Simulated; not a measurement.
# TiO2 monolayer (2H): energy less the reference against strain, fitted and tested on a withheld row

System: TiO2 monolayer (2H), 1 Ti and 2 O in the cell. From the study “TiO2 monolayer (2H) under biaxial strain in the plane of the sheet”.

Method: DFT PBE, scalar-relativistic, plane waves, PAW; PAW set soft_1. Settings shared by all rows: cutoff 420 eV. The starting cell was built on a prototype and not taken from a measurement. Only the zone centre was solved, so an instability at another wavevector cannot show here.

Energies are extrapolated to zero smearing, and E0 is that at rest; imaginary frequencies occur in the series; the cell is clamped and the atoms are relaxed.

Results; the value marked ? is withheld:

```tsv
strain (%)	energy less the reference (meV/atom)
-3	35.52
-2	15.47
-1	3.78
0	0.00
1	?
2	14.26
3	31.39
4	54.66
5	83.59
```

Q: Fit the rows given and predict the energy less the reference at strain = 1 %.

**Law.** Counted from rest, the energy starts with the square of the strain, and a cubic term holds the first anharmonic part. In symbols, E = c2 x² + c3 x³, x in %, with energy less the reference in meV/atom.

**Fit.** Least squares on 7 rows gives c2 = 3.7186 and c3 = -0.075209.

```tsv
strain (%)	computed	fit	computed − fit
-3	35.52	35.498	0.022
-2	15.47	15.476	-0.006
-1	3.78	3.794	-0.014
2	14.26	14.273	-0.013
3	31.39	31.437	-0.047
4	54.66	54.684	-0.024
5	83.59	83.564	0.026
```

The cubic term is negative, so stretching costs less than compression of the same size.

**Prediction.** At strain = 1 % the law predicts 3.643 meV/atom. The computed value is 3.63 meV/atom, 0.013 below the prediction. The row lies between fitted rows, so this is an interpolation. The miss is smaller than the rms residual of the fit, 0.025.

Wall times in the study that this comes from, which may hold more runs than are used here (PBE, TiO2, 3 atoms, cutoff 420 eV), all on 4 threads of Arm Neoverse N1, shared host:

| run | k-mesh | runs | wall time |
| --- | --- | --- | --- |
| cell relaxation | 9×9×1 | 1 | 22 s |
| cell relaxation | 12×12×1 | 2 | 10 to 13 s each |
| DFPT phonons | 12×12×1 | 9 | 48 to 60 s each |
| relaxation of atoms | 12×12×1 | 8 | 9.6 to 15 s each |

[Logs are printed without paths, hosts, clocks, repeated set-up lines and the standing remarks that a program may print on its own settings, such as how far it seeks lower states.]

[Hosts, paths, dates, database ids (printed as entryN), source tags and the programs' standing remarks are cut or masked in the printed files.]
